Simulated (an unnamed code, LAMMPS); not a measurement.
# A ladder of settings on glassy 96GeO2-4CaO (mol %) (71 atoms), part 3 of 4

One fixed geometry of glassy 96GeO2-4CaO (mol %) (71 atoms) is solved on a ladder of settings. A setting counts as converged where the r.m.s. difference of forces stays under 1 % of the r.m.s. force.

unnamed code; Kohn-Sham DFT, PBE, PAW (set soft_2), plane waves.

The cell: 23 Ge, 1 Ca and 47 O. The quench rate of 500 K/ps is many orders above laboratory rates. The network of bonds at the start is that of the classical potential that made the cell. Only the Γ point is sampled in the main run, in a cell whose shortest periodic width is 10 Å.

So far. Step 5 (Cutoff 300 eV): Forces differ from the reference by 58 meV/Å r.m.s., 4.5 % of their size, over a tolerance of 1 %; the energy by +352 meV/atom, the pressure by +1.1 GPa and the gap by -0.043 eV. The setting is coarser than the default on purpose. Step 6 (Support functions medium): Forces differ from the reference by 4.8 meV/Å r.m.s., 0.38 % of their size, within a tolerance of 1 %; the energy by -8.2 meV/atom and the pressure by -0.095 GPa.

## 7. Accuracy high

The program's preset is set to high. The cutoff stays at 420 eV, so this doesn't test the plane-wave basis.

This step: Kohn-Sham DFT, PBE, PAW (set soft_2), plane waves (unnamed code).

File input.yaml:

```yaml
crystal:
  lattice:
    - [10.4603, 0.0, 0.0]
    - [0.0, 10.4603, 0.0]
    - [0.0, 0.0, 10.4603]
  atoms:
    [... the 71 atom lines of step 3 ...]
kpoints:
  mp_grid: { grid: [1, 1, 1] }
hamiltonian:
  xc: pbe
scf:
  occupations: { method: fixed }
output:
  forces: true
  stress: true
  populations: true
  dos:
    method: { smearing: { sigma: 0.1 } }
    de: 0.1
    projected: { site_lists: { Ca: [Ca], Ge: [Ge], O: [O] } }
  eigenvalues: true
accuracy: high
```

Launch:

```console
dft run input.yaml --threads 4 --pin off --max-ram 8192MiB --backend cpu --events-out ev --progress --plain --runs-dir out
```

Numbers of over 12 decimals in the logs are rounded to 6 here.

Log:

```text
[...]
Crystal: 71 atoms, lattice volume = 1144.544 Å³
Basis set: ecut = 420 eV, 22335 PW (Γ), exchange–correlation on 160×160×160 points (8 copies of the dense FFT grid, shifted against one another)
Bands: 378, of which v1, the nominal top of the filled ones, is band 307 counted from 1 (306 counted from 0)
Symmetry: 1 space group operations
[...]
k-points: 1
[...]
SCF iter   1: F=—  HF=-127255.403359 eV  |F-HF|=—  |Δ(HF+E_count)|=         —  Δρ=3.03e-3  dr2=9.57e-2  ethr=1.77e-3  ⟨swp⟩=5.0  Hψ=1250  notcnv=0  defer=68
[...]
SCF iter  11: F=—  HF=-127255.406378 eV  |F-HF|=—  |Δ(HF+E_count)|=   3.51e-9  Δρ=4.35e-7  dr2=2.04e-9  ethr=1.80e-12  ⟨swp⟩=3.0  Hψ=542  notcnv=0
SCF iter  12: F=-127255.406378 eV  HF=-127255.406378 eV  |F-HF|=1.46e-11  |Δ(HF+E_count)|=  1.46e-10  Δρ=1.62e-7  dr2=2.74e-10  ethr=1.00e-12  ⟨swp⟩=5.0  Hψ=1128  notcnv=0
SCF 1 converged in 12 iterations: F = -127255.406378 eV  dr2 = 2.74e-10
[...]
SCF converged after 12 iterations
Free energy (F): -127255.406378 eV
[...]
Internal energy: -127255.406378 eV  (E = F + TS)
E sigma→0 (E₀):  -127255.406378 eV
Fermi energy:    3.181339 eV
[...]
Σ components = -127255.406378   (vs F -127255.406378, Δ=0.00e0)
--- Forces (eV/Å), atoms counted from 1 ---
  atom   1  Ge    -0.32845008    -0.65131579    -0.17285573
  atom   2  Ge     0.81007635    -1.83668517    -1.11114713
  atom   3  Ge    -0.85192693     0.90257145    -0.53063387
  atom   4  Ge     1.57268908    -0.09541856     0.81771084
[...]
atom  71  O      0.48186274    -0.42185772    -1.23541667
  max |Σ_I F_I| component: 9.00e-6 eV/Å
--- Stress (GPa, compression-positive) ---
        5.071562      -1.397166      -0.107355
       -1.397166       5.744562       1.087713
       -0.107355       1.087713       5.660838
  P = ⅓ Tr σ = 5.4923 GPa (54.923 kbar)
--- Band table (eV) ---
[...]
--- Löwdin populations: 71 sites ---
  site symbol       q [e]
     0     Ge     12.3314
     1     Ge     12.3279
     2     Ge     12.3586
[...]
70      O      6.7725
  spilling = 0.005392 (of n_electrons = 614.000000)
```

The job ended after 15 s (4 threads of Intel Xeon 6975P-C (Granite Rapids), shared host; peak memory 1.6 GiB).

Forces differ from the reference by 0.015 meV/Å r.m.s., 0.0012 % of their size, well within a tolerance of 1 %.

## 8. Spin polarised

Spin is switched on, but no starting moments are typed.

input.yaml, the sections that differ from step 7:

```yaml
scf:
  occupations: { method: fixed }
  lower_state_search: "off"
output:
  forces: true
  stress: true
  populations: true
  dos:
    method: { smearing: { sigma: 0.08 } }
    de: 0.1
    projected: { site_lists: { Ca: [Ca], Ge: [Ge], O: [O] } }
  eigenvalues: true
magnetization:
  spin_polarized: true
# crystal, kpoints, hamiltonian: as in step 7
# accuracy: removed
```

Log:

```text
[...]
Crystal: 71 atoms, lattice volume = 1144.544 Å³
Basis set: ecut = 420 eV, 22335 PW (Γ), exchange–correlation on 144×144×144 points (8 copies of the dense FFT grid, shifted against one another)
Bands: 378, of which v1, the nominal top of the filled ones, is band 307 counted from 1 (306 counted from 0)
Symmetry: 1 space group operations
[...]
k-points: 1
[...]
SCF iter   1: F=—  HF=-127279.984684 eV  |F-HF|=—  |Δ(HF+E_count)|=         —  Δρ=4.75e-2 (↑4.75e-2 ↓4.75e-2)  dr2=8.17e1  dr2_m=0.00e0  M=0.000 μB ∫|m|=0.000 μB  β_m=0.30  ethr=3.10e-3  ⟨swp⟩=7.0  Hψ=1253  notcnv=0  defer=66
[...]
SCF iter   3: F=—  HF=-127255.661353 eV  |F-HF|=—  |Δ(HF+E_count)|=    5.98e0  Δρ=9.60e-3 (↑9.60e-3 ↓9.60e-3)  dr2=2.61e0  dr2_m=0.00e0  M=0.000 μB ∫|m|=0.000 μB  β_m=0.61  ethr=3.10e-3  ⟨swp⟩=3.0  Hψ=1071  notcnv=0  defer=68
[...]
SCF iter  12: F=—  HF=-127255.406378 eV  |F-HF|=—  |Δ(HF+E_count)|=   1.74e-8  Δρ=1.96e-6 (↑1.96e-6 ↓1.96e-6)  dr2=1.57e-7  dr2_m=0.00e0  M=0.000 μB ∫|m|=0.000 μB  β_m=0.73  ethr=1.15e-10  ⟨swp⟩=2.0  Hψ=621  notcnv=0  defer=66
SCF iter  13: F=-127255.406378 eV  HF=-127255.406378 eV  |F-HF|=1.32e-9  |Δ(HF+E_count)|=   4.17e-8  Δρ=6.28e-7 (↑6.28e-7 ↓6.28e-7)  dr2=1.70e-8  dr2_m=0.00e0  M=0.000 μB ∫|m|=0.000 μB  ethr=1.63e-11  ⟨swp⟩=15.0  Hψ=1871  notcnv=0
SCF 1 converged in 13 iterations: F = -127255.406378 eV  dr2 = 1.70e-8
[...]
SCF converged after 13 iterations
Magnetization: 0.0000 μB (307.0000 up, 307.0000 down)
Absolute magnetization: 0.0000 μB (∫|ρ↑−ρ↓|)
[...]
Per-site moments (μB) at R_I (Å): [(0.0, 0.707076), (0.0, 0.687797), (0.0, 0.707438), (0.0, 0.699226), (0.0, 0.690109), (0.0, 0.687215), (0.0, 0.692670), (0.0, 0.694762), [...]
Free energy (F): -127255.406378 eV
[...]
Internal energy: -127255.406378 eV  (E = F + TS)
E sigma→0 (E₀):  -127255.406378 eV
Fermi energy:    3.181327 eV
[...]
Σ components = -127255.406378   (vs F -127255.406378, Δ=0.00e0)
--- Forces (eV/Å), atoms counted from 1 ---
  atom   1  Ge    -0.32845163    -0.65130901    -0.17284992
  atom   2  Ge     0.81007056    -1.83667577    -1.11114295
  atom   3  Ge    -0.85192246     0.90255962    -0.53064376
  atom   4  Ge     1.57268243    -0.09542164     0.81770486
[...]
atom  71  O      0.48186968    -0.42185355    -1.23541079
  max |Σ_I F_I| component: 3.72e-5 eV/Å
--- Stress (GPa, compression-positive) ---
        5.071480      -1.397168      -0.107353
       -1.397168       5.744487       1.087719
       -0.107353       1.087719       5.660771
  P = ⅓ Tr σ = 5.4922 GPa (54.922 kbar)
--- Band table (eV) ---
[...]
--- Löwdin populations: 71 sites ---
  site symbol       q [e]    m [muB]
     0     Ge     12.3314     0.0000
     1     Ge     12.3279     0.0000
     2     Ge     12.3586     0.0000
[...]
70      O      6.7725     0.0000
  spilling = 0.005392 (of n_electrons = 614.000000)
```

The job ended after 17 s (4 threads; peak memory 1.8 GiB).

Keys that differ from the reference: magnetization.spin_polarized = true and scf.lower_state_search = "off".

Forces differ from the reference by 0.017 meV/Å r.m.s., 0.0013 % of their size. The run ended on the unpolarised solution; from a start without moments that doesn't show that none is preferred.

Read from the output:

```
free energy                                      : -127255.4064 eV
free energy per atom                             : -1792.3297 eV/atom
SCF cycles                                       : 13
pressure                                         : 5.492 GPa
r.m.s. force component                           : 1.289 eV/Å
longest force                                    : 4.452 eV/Å
Fermi energy                                     : 3.181 eV
gap (highest filled to lowest empty level) : 1.615 eV
spilling of the projection                       : 0.005392
```

Length of the force by element and coordination:

| element | coordination | atoms | mean length of the force (eV/Å) | spread | least | most |
| --- | --- | --- | --- | --- | --- | --- |
| Ca | all | 1 | 0.699 | 0 | 0.699 | 0.699 |
| Ge | all | 23 | 2.45 | 1.09 | 0.750 | 4.45 |
| Ge | 4 | 22 | 2.51 | 1.08 | 0.750 | 4.45 |
| Ge | 5 | 1 | 1.26 | 0 | 1.26 | 1.26 |
| O | all | 47 | 1.84 | 0.780 | 0.277 | 3.29 |
| O | 2 | 43 | 1.81 | 0.793 | 0.277 | 3.29 |
| O | 3 | 4 | 2.18 | 0.522 | 1.56 | 2.80 |

Löwdin charges by element and coordination (they lack the spilled electrons, 0.047 e an atom on average):

| element | coordination | atoms | mean charge (e) | spread | least | most |
| --- | --- | --- | --- | --- | --- | --- |
| Ca | all | 1 | 1.81 | 0 | 1.81 | 1.81 |
| Ge | all | 23 | 1.64 | 0.0264 | 1.58 | 1.68 |
| Ge | 4 | 22 | 1.65 | 0.0253 | 1.58 | 1.68 |
| Ge | 5 | 1 | 1.60 | 0 | 1.60 | 1.60 |
| O | all | 47 | -0.773 | 0.0316 | -0.921 | -0.735 |
| O | 2 | 43 | -0.768 | 0.0292 | -0.921 | -0.735 |
| O | 3 | 4 | -0.820 | 0.01 | -0.833 | -0.807 |

Density of states as counts of states in windows of 1 eV (from the Fermi level), total and the larger projections:

| from (eV) | to (eV) | total up | total down | O p | Ge p | Ge s |
| --- | --- | --- | --- | --- | --- | --- |
| -14 | -11 | 0.0 | 0.0 | 0.0 | 0.0 | 0.0 |
| -11 | -10 | 3.0 | 3.0 | 3.4 | 0.2 | 2.1 |
| -10 | -9 | 4.9 | 4.9 | 5.7 | 0.5 | 2.9 |
| -9 | -8 | 4.8 | 4.8 | 5.8 | 0.8 | 2.3 |
| -8 | -7 | 6.3 | 6.3 | 7.9 | 1.4 | 2.3 |
| -7 | -6 | 6.1 | 6.1 | 8.6 | 2.3 | 0.8 |
| -6 | -5 | 16.0 | 16.0 | 23.8 | 7.3 | 0.2 |
| -5 | -4 | 6.2 | 6.2 | 9.3 | 2.4 | 0.1 |
| -4 | -3 | 16.4 | 16.4 | 27.5 | 3.0 | 0.3 |
| -3 | -2 | 29.0 | 29.0 | 53.3 | 2.4 | 0.2 |
| -2 | -1 | 31.8 | 31.8 | 61.0 | 1.2 | 0.1 |
| -1 | 0 | 16.1 | 16.1 | 31.2 | 0.4 | 0.0 |
| 0 | 1 | 0.4 | 0.4 | 0.8 | 0.0 | 0.0 |
| 1 | 2 | 1.0 | 1.0 | 0.2 | 0.1 | 1.1 |
| 2 | 3 | 0.0 | 0.0 | 0.0 | 0.0 | 0.0 |
| 3 | 4 | 5.1 | 5.1 | 1.9 | 1.8 | 4.3 |
| 4 | 5 | 5.3 | 5.3 | 2.0 | 2.1 | 3.9 |

The curve was stored every 0.10 eV, coarse against its broadening of 0.08 eV, so these counts are rough.

With fixed occupations the program's Fermi level is the highest filled level; weight inside the gap is the broadening of levels at its edges.

Between -26 and -14 eV lie 330 more states.

The levels nearest the highest filled one (over half full), pooled over k-points and spins:

| level less the highest filled one (eV) | occupation |
| --- | --- |
| -0.165 | 1 |
| -0.165 | 1 |
| -0.0252 | 1 |
| -0.0252 | 1 |
| 0 | 1 |
| 0 | 1 |
| 1.61 | 0 |
| 1.61 | 0 |
| 3.18 | 0 |
| 3.18 | 0 |
| 3.22 | 0 |
| 3.22 | 0 |

## 9. K-mesh 2×2×2

Large cells are often run on few k-points; this run checks whether the reference had enough.

input.yaml, the sections that differ from step 8:

```yaml
kpoints:
  mp_grid: { grid: [2, 2, 2] }
scf:
  occupations: { method: fixed }
output:
  forces: true
  stress: true
  populations: true
  dos:
    method: { smearing: { sigma: 0.15 } }
    de: 0.1
    projected: { site_lists: { Ca: [Ca], Ge: [Ge], O: [O] } }
  eigenvalues: true
# crystal, hamiltonian: as in step 8
# magnetization: removed
```

Log:

```text
[...]
Crystal: 71 atoms, lattice volume = 1144.544 Å³
Basis set: ecut = 420 eV, 22335 PW (Γ), exchange–correlation on 144×144×144 points (8 copies of the dense FFT grid, shifted against one another)
Bands: 378, of which v1, the nominal top of the filled ones, is band 307 counted from 1 (306 counted from 0)
Symmetry: 1 space group operations
[...]
k-points: 8
[...]
SCF iter   1: F=—  HF=-127255.676848 eV  |F-HF|=—  |Δ(HF+E_count)|=         —  Δρ=2.89e-3  dr2=8.90e-2  ethr=1.77e-3  ⟨swp⟩=5.0  Hψ=9979  notcnv=0  defer=547
[...]
SCF iter   8: F=—  HF=-127255.681227 eV  |F-HF|=—  |Δ(HF+E_count)|=   1.95e-7  Δρ=4.97e-6  dr2=2.87e-7  ethr=5.59e-10  ⟨swp⟩=2.0  Hψ=3884  notcnv=0  defer=517
SCF iter   9: F=-127255.681227 eV  HF=-127255.681227 eV  |F-HF|=2.42e-8  |Δ(HF+E_count)|=   1.24e-7  Δρ=2.35e-6  dr2=6.00e-8  ethr=1.63e-11  ⟨swp⟩=14.9  Hψ=16998  notcnv=0
SCF 1 converged in 9 iterations: F = -127255.681227 eV  dr2 = 6.00e-8
[...]
SCF converged after 9 iterations
Free energy (F): -127255.681227 eV
[...]
Internal energy: -127255.681227 eV  (E = F + TS)
E sigma→0 (E₀):  -127255.681227 eV
Fermi energy:    3.169636 eV
[...]
Σ components = -127255.681227   (vs F -127255.681227, Δ=0.00e0)
--- Forces (eV/Å), atoms counted from 1 ---
  atom   1  Ge    -0.30967909    -0.64506810    -0.18170325
  atom   2  Ge     0.80728049    -1.83895203    -1.10079342
  atom   3  Ge    -0.85274548     0.90381956    -0.51513646
  atom   4  Ge     1.56170186    -0.08605328     0.81396441
[...]
atom  71  O      0.49121983    -0.41565296    -1.25047017
  max |Σ_I F_I| component: 6.86e-5 eV/Å
--- Stress (GPa, compression-positive) ---
        5.127450      -1.394733      -0.098168
       -1.394733       5.783912       1.095475
       -0.098168       1.095475       5.714353
  P = ⅓ Tr σ = 5.5419 GPa (55.419 kbar)
--- Band table (eV; the first three rows and the last of 8) ---
[...]
--- Löwdin populations: 71 sites ---
  site symbol       q [e]
     0     Ge     12.3322
     1     Ge     12.3293
     2     Ge     12.3597
[...]
70      O      6.7715
  spilling = 0.005389 (of n_electrons = 614.000000)
```

Run time: 80 s. Hardware: 4 threads; peak memory 5.4 GiB; 5 min of CPU time.

The program notes that it cut back its work space to fit the memory limit.

Forces differ from the reference by 13 meV/Å r.m.s., 1.0 % of their size, over a tolerance of 1 %; the energy by -3.9 meV/atom, the pressure by +0.050 GPa and the gap by +0.011 eV. It took 80 s and 9 cycles; the reference's time can't be set against it, since the two runs asked for unlike analyses. This is the tighter run, so the reference isn't converged in this setting (nor is this run shown to be).

## 10. Cutoff 200 eV

A lower cutoff means fewer plane waves; the question is what that does to the forces. It goes from 420 to 200 eV.

input.yaml, the sections that differ from step 9:

```yaml
kpoints:
  mp_grid: { grid: [1, 1, 1] }
output:
  forces: true
  stress: true
  populations: true
  dos:
    method: { smearing: { sigma: 0.08 } }
    de: 0.1
    projected: { site_lists: { Ca: [Ca], Ge: [Ge], O: [O] } }
  eigenvalues: true
basis:
  ecutwfc: "200 eV"
# crystal, hamiltonian, scf: as in step 9
```

Log:

```text
[...]
Crystal: 71 atoms, lattice volume = 1144.544 Å³
Basis set: ecut = 200 eV, 7249 PW (Γ), exchange–correlation on 100×100×100 points (8 copies of the dense FFT grid, shifted against one another)
Bands: 378, of which v1, the nominal top of the filled ones, is band 307 counted from 1 (306 counted from 0)
Symmetry: 1 space group operations
[...]
k-points: 1
[...]
SCF iter   1: F=—  HF=-126781.456241 eV  |F-HF|=—  |Δ(HF+E_count)|=         —  Δρ=1.34e-1  dr2=8.35e1  ethr=1.77e-3  ⟨swp⟩=5.0  Hψ=1236  notcnv=0  defer=68
[...]
SCF iter  11: F=-126709.546312 eV  HF=-126709.546312 eV  |F-HF|=5.25e-9  |Δ(HF+E_count)|=   6.52e-7  Δρ=2.33e-6  dr2=5.56e-8  ethr=1.63e-11  ⟨swp⟩=14.0  Hψ=1813  notcnv=0
SCF 1 converged in 11 iterations: F = -126709.546312 eV  dr2 = 5.56e-8
[...]
SCF converged after 11 iterations
Free energy (F): -126709.546312 eV
[...]
Internal energy: -126709.546312 eV  (E = F + TS)
E sigma→0 (E₀):  -126709.546312 eV
Fermi energy:    3.262236 eV
[...]
--- Forces (eV/Å), atoms counted from 1 ---
  atom   1  Ge    -0.61773132    -0.42682656    -0.70826657
  atom   2  Ge     0.98007061    -1.56743812    -1.19002589
  atom   3  Ge    -0.69775422     1.10583457    -0.61131363
  atom   4  Ge     1.48815832    -0.17834303     1.02765331
  atom   5  Ge     2.55126236     0.90050560    -1.08778723
  atom   6  Ge    -2.69053663     0.60567346    -2.74239245
  atom   7  Ge     1.29852261    -0.38230336     0.27032692
  atom   8  Ge    -1.46781708    -1.39776785    -0.13541157
  atom   9  Ge    -0.69847851    -2.74741888    -0.18563104
  atom  10  Ge     2.85699686    -0.10832929    -0.56740066
  atom  11  Ge    -0.99913760     2.46961695    -2.76167929
  atom  12  Ge     1.05500345     1.88276091    -1.71379040
  atom  13  Ge     0.21397337     0.88091824     0.44079716
  atom  14  Ge    -0.78510994    -1.30952701    -0.81450416
[...]
atom  70  O      0.14284207    -2.46946691     0.40359890
  atom  71  O      0.29023219    -0.51558211    -1.35057824
  max |Σ_I F_I| component: 5.52e-4 eV/Å
--- Stress (GPa, compression-positive) ---
        5.874738      -1.210993      -0.164120
       -1.210993       6.515439       0.955214
       -0.164120       0.955214       6.124962
  P = ⅓ Tr σ = 6.1717 GPa (61.717 kbar)
--- Band table (eV) ---
[...]
--- Löwdin populations: 71 sites ---
  site symbol       q [e]
     0     Ge     12.2731
     1     Ge     12.2631
     2     Ge     12.3042
[...]
70      O      6.7942
  spilling = 0.005948 (of n_electrons = 614.000000)
```

It took 4.3 s on 4 threads; peak memory 0.79 GiB; 14 s of CPU time.

Forces differ from the reference by 333 meV/Å r.m.s., 26 % of their size, far over a tolerance of 1 %; the energy by +7688 meV/atom, the pressure by +0.68 GPa and the gap by -0.73 eV. The setting is coarser than the default on purpose.

## 11. Dispersion D4

Semilocal functionals miss long-range dispersion, so a term for it is added. Such a term doesn't depend on the density, so the levels stay.

This step: Kohn-Sham DFT, PBE+D4, PAW (set soft_2), plane waves (unnamed code).

Edit input.yaml of step 10 so:

```diff
@@ -11,2 +11,3 @@
   xc: pbe
+  dispersion: d4
 scf:
@@ -22,3 +23 @@
   eigenvalues: true
-basis:
-  ecutwfc: "200 eV"
```

Log:

```text
[...]
Crystal: 71 atoms, lattice volume = 1144.544 Å³
Basis set: ecut = 420 eV, 22335 PW (Γ), exchange–correlation on 144×144×144 points (8 copies of the dense FFT grid, shifted against one another)
Bands: 378, of which v1, the nominal top of the filled ones, is band 307 counted from 1 (306 counted from 0)
Symmetry: 1 space group operations
[...]
k-points: 1
[...]
SCF iter   1: F=—  HF=-127266.715399 eV  |F-HF|=—  |Δ(HF+E_count)|=         —  Δρ=3.03e-3  dr2=9.57e-2  ethr=1.77e-3  ⟨swp⟩=5.0  Hψ=1250  notcnv=0  defer=68
[...]
SCF iter   8: F=—  HF=-127266.718344 eV  |F-HF|=—  |Δ(HF+E_count)|=   1.41e-7  Δρ=5.03e-6  dr2=2.90e-7  ethr=6.23e-10  ⟨swp⟩=2.0  Hψ=483  notcnv=0  defer=63
SCF iter   9: F=-127266.718344 eV  HF=-127266.718344 eV  |F-HF|=3.56e-8  |Δ(HF+E_count)|=   1.07e-7  Δρ=2.54e-6  dr2=6.86e-8  ethr=1.63e-11  ⟨swp⟩=14.0  Hψ=2182  notcnv=0
SCF 1 converged in 9 iterations: F = -127266.718344 eV  dr2 = 6.86e-8
[...]
SCF converged after 9 iterations
Free energy (F): -127266.718344 eV
[...]
Internal energy: -127266.718344 eV  (E = F + TS)
E sigma→0 (E₀):  -127266.718344 eV
Fermi energy:    3.181340 eV
[...]
Σ components = -127266.718344   (vs F -127266.718344, Δ=0.00e0)
--- Forces (eV/Å), atoms counted from 1 ---
  atom   1  Ge    -0.24000554    -0.66607353    -0.13231586
  atom   2  Ge     0.74132017    -1.81946464    -1.08795068
  atom   3  Ge    -0.87019429     0.88048000    -0.44480320
  atom   4  Ge     1.58080296    -0.08642174     0.75358492
[...]
atom  71  O      0.49431456    -0.42370526    -1.23507650
  max |Σ_I F_I| component: 7.35e-5 eV/Å
--- Stress (GPa, compression-positive) ---
        3.673057      -1.418326      -0.095820
       -1.418326       4.322625       1.125064
       -0.095820       1.125064       4.338870
  P = ⅓ Tr σ = 4.1115 GPa (41.115 kbar)
--- Band table (eV) ---
[...]
--- Löwdin populations: 71 sites ---
  site symbol       q [e]
     0     Ge     12.3314
     1     Ge     12.3279
     2     Ge     12.3586
[...]
70      O      6.7725
  spilling = 0.005392 (of n_electrons = 614.000000)
```

Elapsed: 9 s, on 4 threads; peak memory 1.6 GiB.

Forces differ from the reference by 23 meV/Å r.m.s., 1.8 % of their size; the pressure by -1.4 GPa.

## 12. Cost against change

Each row is set against the plane-wave reference (Kohn-Sham DFT, PBE, PAW (set soft_2), plane waves; r.m.s. force component 1.29 eV/Å). Energies are set beside the reference only for runs with its functional, potentials and electron count. The program adds a Pulay correction for the finite basis to its stress, so pressure follows the cutoff otherwise than in a code without one. Times are for 4 threads of Intel Xeon 6975P-C (Granite Rapids), shared host. The reference's time includes ELF and grids, which some other runs skip.

| run | Δ force, r.m.s. (meV/Å) | share of r.m.s. force (%) | Δ energy (meV/atom) | Δ pressure (GPa) | Δ gap (eV) | cycles | time | host memory (GiB) |
| --- | --- | --- | --- | --- | --- | --- | --- | --- |
| reference | - | - | - | - | - | 9 | 13 s | 1.6 |
| charge +1 (smearing 0.025 eV, spin polarised) | 208 | 16.2 | - | - | - | 36 | 48 s | 2.5 |
| cutoff 300 eV | 58.3 | 4.52 | 352 | 1.12 | -0.0434 | 9 | 9.2 s | 1.1 |
| support functions medium | 4.84 | 0.376 | -8.19 | -0.0952 | 0.001 | 16 | 2.4 min | 3.0 |
| accuracy high | 0.015 | 0.0012 | 0 | 0 | 0 | 12 | 15 s | 1.6 |
| spin polarised § | 0.017 | 0.0013 | 0 | -1.0e-4 | 1.0e-4 | 13 | 17 s | 1.8 |
| k-mesh 2×2×2 | 13.4 | 1.04 | -3.87 | 0.0496 | 0.0115 | 9 | 80 s | 5.4 |
| cutoff 200 eV | 333 | 25.8 | 7688 | 0.679 | -0.727 | 11 | 4.3 s | 0.79 |
| dispersion D4 | 23.4 | 1.81 | - | -1.38 | 0 | 9 | 9 s | 1.6 |

§ No starting moments were typed, so this run doesn't test for magnetism.

(Continued in part 4 of 4.)

[Logs are printed without paths, hosts, clocks, repeated set-up lines and the standing remarks that a program may print on its own settings, such as how far it seeks lower states.]

[Hosts, paths, dates, database ids (printed as entryN), source tags and the programs' standing remarks are cut or masked in the printed files.]
